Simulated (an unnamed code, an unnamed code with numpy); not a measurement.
# SiGe ([001] superlattice of 5 + 5 atomic layers, cell built by hand): Seebeck coefficient, 300 K against p-type doping, fitted and tested on a withheld row

The structure was built from a prototype and need not be the compound's stable phase.

System: SiGe ([001] superlattice of 5 + 5 atomic layers, cell built by hand), 5 Si and 5 Ge in the cell, space group I-4m2. Cell as run: a = 14.161, b = 14.161, c = 14.161 Å, angles 164.1, 164.1, 22.6°, 10 atoms.

Method: DFT r2SCAN, scalar-relativistic, plane waves, PAW; PAW set soft_1 (unnamed code). Settings shared by all rows: cutoff 500 eV. Semilocal functionals usually give gaps that are too small, and light masses that are too light along with them. Spin–orbit coupling is left out, which can shift and split bands of the heavier elements. The cell was built by hand with ideal stacking and relaxed free-standing, without a substrate.

Boltzmann transport in rigid bands with a constant relaxation time, without phonon drag. Mean of the diagonal.

Computed values, one withheld:

| p-type doping (cm⁻³) | Seebeck coefficient, 300 K (μV/K) |
| --- | --- |
| 1.000e17 | 653.9 |
| 1.000e18 | 455.8 |
| 3.000e18 | ? |
| 1.000e19 | 260.7 |
| 3.000e19 | 175.2 |
| 1.000e20 | 108.0 |
| 3.000e20 | 69.9 |
| 1.000e21 | 16.8 |

Q: Fit the rows given and predict the Seebeck coefficient, 300 K at p-type doping = 3.000e18 cm⁻³.

**Law.** For a non-degenerate semiconductor the Seebeck coefficient moves by (k/e) ln 10 = 198 μV/K for each decade of carriers, a straight line in log10 n. Only rows with |S| over 200 μV/K (a picked bound, near the onset of degeneracy) and past any maximum of |S| are used. In symbols, S = c0 + c1 log10 n, with Seebeck coefficient, 300 K in μV/K.

**Fit.** Least squares on 3 rows: the means are 18 for log10 n and 456.8 for the value; the sums about the means are Sxx = 2 and Sxy = -393.2. So c1 = Sxy/Sxx = -196.6 and c0 = 456.8 − c1 × 18 = 3995.6.

| p-type doping (cm⁻³) | log10 n | computed | fit | computed − fit |
| --- | --- | --- | --- | --- |
| 1.000e17 | 17 | 653.9 | 653.40 | 0.50 |
| 1.000e18 | 18 | 455.8 | 456.80 | -1.00 |
| 1.000e19 | 19 | 260.7 | 260.20 | 0.50 |

The slope is -197 μV/K a decade, 99 % of the non-degenerate 198.

**Prediction.** At p-type doping = 3.000e18 cm⁻³, log10 n = 18.477, so the law predicts 363.02 μV/K. The computed value is 361.8 μV/K, 1.22 below the prediction (0.3 % of it). The row lies between fitted rows, so this is an interpolation.

Wall times in the study that this comes from, which may hold more runs than are used here (unnamed code, r2SCAN, SiGe, 10 atoms, cutoff 500 eV), all on 4 threads of Arm Neoverse V2, shared host:

| run | k-mesh | dense mesh | runs | wall time |
| --- | --- | --- | --- | --- |
| SCF | 6×6×6 | – | 1 | 19 s |
| cell relaxation | 8×8×8 | – | 1 | 3.9 min |
| cell relaxation | 10×10×10 | – | 2 | 2.1 to 3.2 min each |
| SCF, dense-mesh levels and bands, from a saved state | 10×10×10 | 12×12×12 | 1 | 2.5 min |
| SCF and states at listed k-points, from a saved state | 10×10×10 | – | 3 | 72 s to 3.2 min each |

Each time is that of one step. Some steps read the files of earlier runs, which need not all be listed here.

[Hosts, paths, dates, database ids (printed as entryN), source tags and the programs' standing remarks are cut or masked in the printed files.]
